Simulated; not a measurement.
# 1T-BiTeBr bilayer (AA) in a perpendicular field, part 2 of 4

What dipole does a perpendicular field induce in the 1T-BiTeBr bilayer (AA), and does the gap follow? A positive field points along +c.

Plane-wave DFT, r2SCAN-D4, built-in PAW (the session's first sound run).

So far. Step 2 (Relaxing the slab): The lattice constant a goes from 4.296 to 4.300 Å.

## (3) Atoms held, field 0

A sawtooth potential applies the field, turning back in the middle of the vacuum. With the dipole correction the typed value is the field outside the slab. The induced dipole is small, so the SCF threshold is tight.

The cell differs from the one that the last finished run ended in (c 49.972 → 28.302 Å).

Input file input.yaml:

```yaml
crystal:
  lattice:
    - [4.2999215467, 0.0, 0.0]
    - [-2.1499607733, 3.7238412937, 0.0]
    - [0.0, 0.0, 28.3019087641]
  atoms:
    - { symbol: Br, position: [0.6666666667, 0.3333333333, 0.3179997531] }
    - { symbol: Bi, position: [0.0, 0.0, 0.3822326397] }
    - { symbol: Te, position: [0.3333333333, 0.6666666667, 0.4437810466] }
    - { symbol: Br, position: [0.6666666667, 0.3333333333, 0.5563097598] }
    - { symbol: Bi, position: [0.0, 0.0, 0.6204997576] }
    - { symbol: Te, position: [0.3333333333, 0.6666666667, 0.6820002469] }
kpoints:
  mp_grid: { grid: [12, 12, 1] }
  band_path:
    path: [[0, 0, 0], [0.5, 0, 0], [0.33333333, 0.33333333, 0], [0, 0, 0]]
    npoints: 16
hamiltonian:
  xc: r2scan
  dispersion: d4
scf:
  occupations: { method: fermi_dirac, width: 0.02585 }
  convergence: { dr2_threshold: 1.0e-10 }
efield:
  axis: 3
  dipole_correction: true
  ramp_position: 0.97
  ramp_width: 0.06
  amplitude: 0
output:
  dos: { projected: true, e_range: [-6, 5] }
  bader: true
  write_potential: true
  write_density: true
  volumetric_format: npy
  elf: true
```

On the command line:

```sh
dft run input.yaml --threads 4 --pin off --max-ram 12288MiB --backend cpu --events-out ev --progress --plain --runs-dir out
```

Numbers of over 12 decimals in the logs are rounded to 6 here.

The log of the run:

```text
[...]
Crystal: 6 atoms, lattice volume = 453.177 Å³
Basis set: ecut = 500 eV, 11509 PW (Γ), exchange–correlation on 128×128×864 points (64 copies of the dense FFT grid, shifted against one another)
Bands: 46, of which v1, the nominal top of the filled ones, is band 38 counted from 1 (37 counted from 0)
Symmetry: 6 space group operations
[...]
k-points: 19 of 144 (time reversal used)
[...]
SCF iter   1: F=—  HF=-44401.348179 eV  |F-HF|=—  |Δ(HF+E_count)|=         —  Δρ=2.63e-3  dr2=1.14e-1  dr2_τ=1.17e-2  ethr=1.77e-3  p=0.156 e·Å  D=6.22e-2 V/Å  ΔV_dip=-1.76 eV  dr2_dipole=7.11e-3  V_vac-E_F(+/−)=4.49/6.25 eV  ⟨swp⟩=14.2  Hψ=4994  notcnv=0  defer=2
efield: sawtooth ramp at fractional position 0.9700 (set: `efield.ramp_position`, or a place that a band, a saddle search or an elastic batch's reference lends), width 0.0600; the density the first Hamiltonian is built on has a dipole p = 0.156 e·Å; the dipole correction subtracts the counter field D = 6.22e-2 V/Å, which shifts the + side's vacuum level by -1.76 eV against the − side's; the planar-averaged density in the ramp window peaks in size at 3.5e-6 e/Å³
[...]
SCF iter   2: F=—  HF=-44401.364484 eV  |F-HF|=—  |Δ(HF+E_count)|=   1.63e-2  Δρ=1.59e-3  dr2=5.61e-2  dr2_τ=7.95e-4  ethr=1.50e-4  p=0.113 e·Å  D=4.49e-2 V/Å  ΔV_dip=-1.27 eV  dr2_dipole=2.21e-2  V_vac-E_F(+/−)=4.72/5.99 eV  ⟨swp⟩=3.3  Hψ=1584  notcnv=0  defer=38
[...]
SCF iter  15: F=-44401.359897 eV  HF=-44401.359897 eV  |F-HF|=1.46e-11  |Δ(HF+E_count)|=  4.87e-10  Δρ=2.13e-8  dr2=1.12e-11  dr2_τ=1.44e-13  ethr=1.00e-12  p=0.142 e·Å  D=5.68e-2 V/Å  ΔV_dip=-1.61 eV  dr2_dipole=2.01e-12  V_vac-E_F(+/−)=4.55/6.15 eV  ⟨swp⟩=3.5  Hψ=2148  notcnv=0
SCF 1 converged in 15 iterations: F = -44401.359897 eV  dr2 = 1.12e-11
[...]
NSCF: frozen V_eff on 49 k-points
efield: sawtooth ramp at fractional position 0.9700 (kept from the solve that this one continues, or follows in the run), width 0.0600; the density the first Hamiltonian is built on has a dipole p = 0.142 e·Å; the dipole correction subtracts the counter field D = 5.68e-2 V/Å, which shifts the + side's vacuum level by -1.61 eV against the − side's; the planar-averaged density in the ramp window peaks in size at 2.8e-6 e/Å³
[...]
SCF converged after 15 iterations
[...]
Free energy (F): -44401.359897 eV
[...]
Internal energy: -44401.359897 eV  (E = F + TS)
E sigma→0 (E₀):  -44401.359897 eV
Fermi energy:    0.216789 eV
Dipole field:    D = 0.056800 V/Å  (p = 0.142250 e·Å, saw-weighted, corrected)
Work function:   Φ+ = 4.5466 eV   Φ− = 6.1541 eV
Levels:          The Fermi level and band energies are counted from a zero that moves with the ramp; work functions are not
[...]
--- Band table (eV; the first three rows and the last of 19) ---
  k-point 0: bands = [... 34 lower, -1.5252, -0.7358, -0.7358, -0.6172, 0.7771, 1.5548, 1.5847, 1.5847, ... 4 higher]
  k-point 1: bands = [... 34 lower, -1.4235, -1.0389, -0.7920, -0.4510, 1.0760, 1.6070, 1.7023, 1.8799, ... 4 higher]
  k-point 2: bands = [... 34 lower, -1.4843, -1.2344, -0.9224, -0.4425, 1.2517, 1.9770, 2.0527, 2.1648, ... 4 higher]
  k-point 18: bands = [... 34 lower, -1.7715, -1.7326, -1.4246, -0.8684, 2.0069, 2.9309, 3.0046, 3.0979, ... 4 higher]
--- Bader charges: 6 sites ---
  site symbol  charge [e]  shift [e]
     0     Br     -0.5572     0.0000
     1     Bi      1.0380     0.0000
     2     Te     -0.4662     0.0000
     3     Br     -0.5665     0.0000
     4     Bi      1.0357     0.0000
     5     Te     -0.4838     0.0000
  estimated error of the sums over rays = 4.1e-4 e
```

The job ended after 44 s (4 threads of Intel Xeon Platinum 8488C (Sapphire Rapids), shared host; peak memory 2.1 GiB).

Reading the cycles: dr2 is the Hartree energy of the density residual (eV), the measure of convergence; HF is the Harris–Foulkes estimate of the energy, which meets the free energy F at convergence.

This step gave:

```yaml
gap_on_the_k_mesh: 1.177 eV
dipole_along_the_normal: 0.1422 e·Å
gap_along_the_path: 1.177 eV
smallest_direct_gap_along_the_path: 1.388 eV
step_between_the_vacuum_levels: -1.608 eV
ionisation_energy_upper_face: 5.163 eV
electron_affinity_upper_face: 3.986 eV
ionisation_energy_lower_face: 6.771 eV
gap_the_smaller_of_path_and_mesh: 1.177 eV
```

Running mean over a fixed 2.8 Å (it still follows the layers) of the planar mean; the ramp of the sawtooth is left out. Electron's electrostatic potential energy less the Fermi level against z:

```csv
z (Å),electron's electrostatic potential energy less the Fermi level (eV)
3.5,6.15
4.0,6.15
4.5,6.15
5.0,6.15
5.5,6.15
6.0,6.13
6.5,6.05
7.0,5.59
7.5,4.05
8.0,2.02
8.5,0.573
9.0,-1.10
9.5,-3.81
10.0,-5.63
10.5,-5.53
11.0,-5.08
11.5,-4.59
12.0,-3.31
12.5,-0.876
13.0,1.09
13.5,2.37
14.0,2.24
14.5,1.12
15.0,0.0928
15.5,-1.02
16.0,-3.26
16.5,-5.85
17.0,-6.52
17.5,-6.11
18.0,-5.65
18.5,-4.91
19.0,-2.91
19.5,-0.508
20.0,1.13
20.5,2.32
21.0,3.02
21.5,3.96
22.0,4.41
22.5,4.51
23.0,4.54
23.5,4.54
24.0,4.55
24.5,4.55
25.0,4.55
```

The density of states has structure finer than the step of the table below, so its rows give means over 0.25 eV, whole bins alone (the curve runs from -6 to 2.55 eV). Peaks (eV: height): -2.770: 13.5, -2.550: 19.2, -2.030: 16.0, -1.890: 11.7, -1.840: 12.4, -1.640: 13.6, 2.190: 14.9.

Density of states against energy, zero at the Fermi level of the run, which the smearing sets inside the gap; means over each step:

```csv
energy (eV),density of states (states/eV a cell)
-5.75,0
-5.50,0.0217
-5.25,2.21
-5.00,2.46
-4.75,1.98
-4.50,4.09
-4.25,5.83
-4.00,6.44
-3.75,5.00
-3.50,5.13
-3.25,6.50
-3.00,4.37
-2.75,7.25
-2.50,7.78
-2.25,4.34
-2.00,6.58
-1.75,9.09
-1.50,7.02
-1.25,3.75
-1.00,4.12
-0.75,2.48
-0.50,0.0924
-0.25,0
0.00,0
0.25,0
0.50,0.00808
0.75,0.178
1.00,0.661
1.25,1.90
1.50,3.62
1.75,4.62
2.00,3.48
2.25,6.84
```

Projected DOS per atom over height of the atomic layer and energy from the Fermi level. Layers: Br Bi Te Br Bi Te from below.

Ten even steps from '0' (0.00 states/eV) to '9' (2.69 states/eV), each cell a mean:
```
162174
021173
000173
000031
000000
000000
000000
000000
114000
427000
719214
606326
300418
611819
832201
532510
321732
332732
000431
000332
000110
000000
```
Columns: height of the atomic layer (Å) from 9 to 19.3 (not evenly spaced); rows upwards: energy from the Fermi level (eV) from -5.96 to 2.5.

The electronic bands at the labelled points (eV, zero at the Fermi level of the run, which the smearing sets inside the gap):

```csv
point,band 35,band 36,band 37,band 38,band 39,band 40,band 41,band 42
Γ,-1.74,-0.95,-0.95,-0.83,0.56,1.34,1.37,1.37
halfway,-1.78,-1.68,-1.28,-0.86,1.13,2.02,2.04,2.46
M,-2.34,-1.86,-1.51,-1.41,1.41,2.27,2.36,2.48
halfway,-2.08,-1.88,-1.63,-1.15,1.98,2.16,2.65,2.92
K,-1.99,-1.95,-1.64,-1.09,1.79,2.71,2.79,2.88
halfway,-1.79,-1.60,-1.52,-0.75,1.62,1.86,2.46,2.50
Γ,-1.74,-0.95,-0.95,-0.83,0.56,1.34,1.37,1.37
```

Valence density in the ca plane at fractional y = 0.000, with atoms of Bi within 0.2 Å of it. It is the smooth field of the valence electrons, not physical close to the nuclei.

Values in e/Å³, 6 rows by 16 columns, each cell a mean:
```
0.0 0.0 0.0 0.0 0.0 0.1 1.3 4.2 0.5 0.0 0.0 0.0 0.1 2.3 3.4 0.2
0.0 0.0 0.0 0.0 0.0 0.1 0.2 0.4 0.2 0.1 0.0 0.0 0.1 0.3 0.4 0.2
0.0 0.0 0.0 0.0 0.1 0.2 0.1 0.1 0.2 0.2 0.1 0.1 0.2 0.1 0.1 0.2
0.0 0.0 0.0 0.0 0.1 0.2 0.1 0.1 0.2 0.2 0.0 0.1 0.2 0.1 0.1 0.2
0.0 0.0 0.0 0.0 0.0 0.1 0.3 0.9 0.2 0.1 0.0 0.0 0.1 0.6 0.8 0.2
0.0 0.0 0.0 0.0 0.0 0.1 1.7 5.5 0.6 0.0 0.0 0.0 0.1 3.0 4.5 0.2
```
Columns run along c (16.0 Å, from fractional 0.13 to 0.70 of the cell), rows up along a (4.3 Å). Atoms in or near the plane, at fractional coordinates: Bi at (0.38, 0.00), Bi at (0.62, 0.00).

ELF in the ca plane at fractional y = 0.000, with atoms of Bi within 0.2 Å of it. It is the smooth field of the valence electrons, not physical close to the nuclei.

Ten even steps from '0' (0.00) to '9' (0.77), each cell a mean:
```
00000000000000000000146411353100000000025631
00000000000000000000125654543221100000013554
00000000000000001233222455445565310013322345
00000000000000013578752123357888620047863222
00000000000000025799984101468888730159997311
00000000000000125799985101478888830169997410
00000000000000024689873112367888720158985211
00000000000000002456532334446777510035542234
00000000000000000111124555544443200001112455
00000000000000000000135532453210000000024642
00000000000000000000156412253100000000035522
```
Columns run along c (16.0 Å, from fractional 0.07 to 0.63 of the cell), rows up along a (4.3 Å). Atoms in or near the plane, at fractional coordinates: Bi at (0.38, 0.00), Bi at (0.62, 0.00).

Electrostatic potential energy in the ca plane at fractional y = 0.000, with atoms of Bi within 0.2 Å of it. With pseudopotentials it is smooth inside the atoms' cores, unlike the true potential.

Values in eV, 6 rows by 16 columns, each cell a mean:
```
  6   6   6   6   6   3 -25 -62  -9   4   5   5   1 -39 -53  -3
  6   6   6   6   5   4  -2  -9   0   3   5   5   3  -5  -8   1
  6   6   6   6   5   3   3   2   0   0   4   4   2   3   2  -1
  6   6   6   6   5   3   3   1   1   1   5   4   2   2   1   0
  6   6   6   6   6   4  -6 -20  -2   4   5   5   3 -11 -17   0
  6   6   6   6   6   3 -31 -70 -13   4   5   5   1 -47 -62  -4
```
Columns run along c (16.0 Å, from fractional 0.13 to 0.70 of the cell; values clipped at the 3rd and 97th percentile), rows up along a (4.3 Å). Atoms in or near the plane, at fractional coordinates: Bi at (0.38, 0.00), Bi at (0.62, 0.00).

The gap is 1.18 eV, with the valence edge 5.16 eV and the conduction edge 3.99 eV under the upper vacuum level. Spin-orbit coupling, left out in this run, matters for the bands of elements this heavy.

## (4) Single point, field 0.03 V/Å

Changes to input.yaml since step 3:

```diff
@@ -28,6 +28,4 @@
   ramp_width: 0.06
-  amplitude: 0
+  amplitude: 0.03
 output:
-  dos: { projected: true, e_range: [-6, 5] }
-  bader: true
   write_potential: true
@@ -35,2 +33 @@
   volumetric_format: npy
-  elf: true
```

The log of the run:

```text
[...]
Crystal: 6 atoms, lattice volume = 453.177 Å³
Basis set: ecut = 500 eV, 11509 PW (Γ), exchange–correlation on 128×128×864 points (64 copies of the dense FFT grid, shifted against one another)
Bands: 46, of which v1, the nominal top of the filled ones, is band 38 counted from 1 (37 counted from 0)
Symmetry: 6 space group operations
[...]
k-point 0: bands = [... 34 lower, -1.5022, -0.7480, -0.7480, -0.6238, 0.7973, 1.5413, 1.6070, 1.6070, ... 4 higher]
  k-point 1: bands = [... 34 lower, -1.4076, -1.0430, -0.8044, -0.4607, 1.0972, 1.6283, 1.7246, 1.8676, ... 4 higher]
  k-point 2: bands = [... 34 lower, -1.4886, -1.2169, -0.9353, -0.4542, 1.2726, 1.9994, 2.0494, 2.1782, ... 4 higher]
  k-point 18: bands = [... 34 lower, -1.7858, -1.7124, -1.4353, -0.8816, 2.0277, 2.9524, 2.9946, 3.1206, ... 4 higher]
[key lines of the parts left out:]
SCF converged after 15 iterations
Free energy (F): -44401.364605 eV
Fermi energy:    0.221217 eV
Dipole field:    D = 0.068526 V/Å  (p = 0.171616 e·Å, saw-weighted, corrected)
```

Wall time 35 s (4 threads); peak memory 1.9 GiB; 2.3 min of CPU time.

The dipole is 0.172 e·Å, 0.0294 e·Å from its value without field, and the gap 1.208 eV.

## (5) Atoms held, field -0.03 V/Å

Changes to input.yaml since step 4:

```diff
@@ -28,3 +28,3 @@
   ramp_width: 0.06
-  amplitude: 0.03
+  amplitude: -0.03
 output:
```

The log of the run:

```text
[...]
Crystal: 6 atoms, lattice volume = 453.177 Å³
Basis set: ecut = 500 eV, 11509 PW (Γ), exchange–correlation on 128×128×864 points (64 copies of the dense FFT grid, shifted against one another)
Bands: 46, of which v1, the nominal top of the filled ones, is band 38 counted from 1 (37 counted from 0)
Symmetry: 6 space group operations
[...]
k-point 0: bands = [... 34 lower, -1.5482, -0.7238, -0.7238, -0.6107, 0.7570, 1.5625, 1.5625, 1.5681, ... 4 higher]
  k-point 1: bands = [... 34 lower, -1.4403, -1.0340, -0.7798, -0.4414, 1.0549, 1.5855, 1.6800, 1.8924, ... 4 higher]
  k-point 2: bands = [... 34 lower, -1.4813, -1.2506, -0.9097, -0.4309, 1.2306, 1.9546, 2.0511, 2.1562, ... 4 higher]
  k-point 18: bands = [... 34 lower, -1.7572, -1.7529, -1.4139, -0.8552, 1.9860, 2.9092, 3.0146, 3.0752, ... 4 higher]
[key lines of the parts left out:]
SCF converged after 15 iterations
Free energy (F): -44401.356070 eV
Fermi energy:    0.212334 eV
Dipole field:    D = 0.045068 V/Å  (p = 0.112869 e·Å, saw-weighted, corrected)
```

The job ended after 34 s (4 threads; peak memory 1.9 GiB).

The dipole is 0.113 e·Å, -0.0294 e·Å from its value without field, and the gap 1.146 eV.

## (6) Atoms held, field 0.15 V/Å

Changes to input.yaml since step 5:

```diff
@@ -26,5 +26,5 @@
   dipole_correction: true
-  ramp_position: 0.97
-  ramp_width: 0.06
-  amplitude: -0.03
+  ramp_position: 0.9675
+  ramp_width: 0.0714
+  amplitude: 0.15
 output:
```

The log of the run:

```text
[...]
Crystal: 6 atoms, lattice volume = 453.177 Å³
Basis set: ecut = 500 eV, 11509 PW (Γ), exchange–correlation on 128×128×864 points (64 copies of the dense FFT grid, shifted against one another)
Bands: 46, of which v1, the nominal top of the filled ones, is band 38 counted from 1 (37 counted from 0)
Symmetry: 6 space group operations
[...]
k-point 0: bands = [... 34 lower, -1.4130, -0.8013, -0.8013, -0.6534, 0.8747, 1.4837, 1.6932, 1.6932, ... 4 higher]
  k-point 1: bands = [... 34 lower, -1.3587, -1.0523, -0.8585, -0.5027, 1.1786, 1.7037, 1.8109, 1.8205, ... 4 higher]
  k-point 2: bands = [... 34 lower, -1.5168, -1.1416, -0.9911, -0.5052, 1.3526, 2.0101, 2.0858, 2.2508, ... 4 higher]
  k-point 18: bands = [... 34 lower, -1.8457, -1.6355, -1.4804, -0.9377, 2.1053, 2.9522, 3.0327, 3.2076, ... 4 higher]
[key lines of the parts left out:]
SCF converged after 16 iterations
Free energy (F): -44401.392236 eV
Fermi energy:    0.235520 eV
Dipole field:    D = 0.115339 V/Å  (p = 0.288857 e·Å, saw-weighted, corrected)
```

It took 35 s on 4 threads; peak memory 1.9 GiB.

The dipole is 0.289 e·Å, 0.147 e·Å from its value without field, and the gap 1.335 eV.

## (7) Single point, field 0.25 V/Å

Changes to input.yaml since step 6:

```diff
@@ -28,3 +28,3 @@
   ramp_width: 0.0714
-  amplitude: 0.15
+  amplitude: 0.25
 output:
```

The log of the run:

```text
[...]
Crystal: 6 atoms, lattice volume = 453.177 Å³
Basis set: ecut = 500 eV, 11509 PW (Γ), exchange–correlation on 128×128×864 points (64 copies of the dense FFT grid, shifted against one another)
Bands: 46, of which v1, the nominal top of the filled ones, is band 38 counted from 1 (37 counted from 0)
Symmetry: 6 space group operations
[...]
k-point 0: bands = [... 34 lower, -1.3415, -0.8501, -0.8501, -0.6806, 0.9357, 1.4322, 1.7619, 1.7619, ... 4 higher]
  k-point 1: bands = [... 34 lower, -1.3411, -1.0450, -0.9080, -0.5398, 1.2430, 1.7230, 1.8178, 1.8797, ... 4 higher]
  k-point 2: bands = [... 34 lower, -1.5459, -1.0765, -1.0418, -0.5515, 1.4145, 1.9661, 2.1546, 2.3162, ... 4 higher]
  k-point 18: bands = [... 34 lower, -1.8970, -1.5763, -1.5188, -0.9869, 2.1635, 2.9162, 3.0924, 3.2757, ... 4 higher]
[key lines of the parts left out:]
SCF converged after 15 iterations
Free energy (F): -44401.425998 eV
Fermi energy:    0.244165 eV
Dipole field:    D = 0.154271 V/Å  (p = 0.386358 e·Å, saw-weighted, corrected)
```

Run time: 34 s. Hardware: 4 threads; peak memory 1.9 GiB; 2.2 min of CPU time.

The dipole is 0.386 e·Å, 0.244 e·Å from its value without field, and the gap 1.440 eV.

## (8) Atoms held, field -0.25 V/Å

Changes to input.yaml since step 7:

```diff
@@ -28,4 +28,6 @@
   ramp_width: 0.0714
-  amplitude: 0.25
+  amplitude: -0.25
 output:
+  dos: { projected: true, e_range: [-6, 5] }
+  bader: true
   write_potential: true
@@ -33 +35,2 @@
   volumetric_format: npy
+  elf: true
```

The log of the run:

```text
[...]
Crystal: 6 atoms, lattice volume = 453.177 Å³
Basis set: ecut = 500 eV, 11509 PW (Γ), exchange–correlation on 128×128×864 points (64 copies of the dense FFT grid, shifted against one another)
Bands: 46, of which v1, the nominal top of the filled ones, is band 38 counted from 1 (37 counted from 0)
Symmetry: 6 space group operations
[...]
k-point 18: bands = [... 34 lower, -1.8836, -1.6354, -1.3175, -0.7430, 1.8485, 2.7659, 2.9273, 3.1065, ... 4 higher]
--- Bader charges: 6 sites ---
  site symbol  charge [e]  shift [e]
     0     Br     -0.5429     0.0000
     1     Bi      1.0462     0.0000
     2     Te     -0.4815     0.0000
     3     Br     -0.5580     0.0000
     4     Bi      1.0422     0.0000
     5     Te     -0.5060     0.0000
  estimated error of the sums over rays = 4.2e-4 e
[key lines of the parts left out:]
SCF converged after 14 iterations
Free energy (F): -44401.355003 eV
Fermi energy:    0.197798 eV
Dipole field:    D = -0.041298 V/Å  (p = -0.103428 e·Å, saw-weighted, corrected)
```

Elapsed: 42 s, on 4 threads; peak memory 2.1 GiB.

The dipole is -0.103 e·Å, -0.246 e·Å from its value without field, and the gap 0.922 eV.

(Continued in part 3 of 4.)

[Logs are printed without paths, hosts, clocks, repeated set-up lines and the standing remarks that a program may print on its own settings, such as how far it seeks lower states.]

[Hosts, paths, dates, database ids (printed as entryN), source tags and the programs' standing remarks are cut or masked in the printed files.]

[Maps of the electrostatic potential energy from the program leave out the sawtooth potential of an applied field or a dipole correction, so their vacuum need not be flat; planar profiles and work functions include it.]
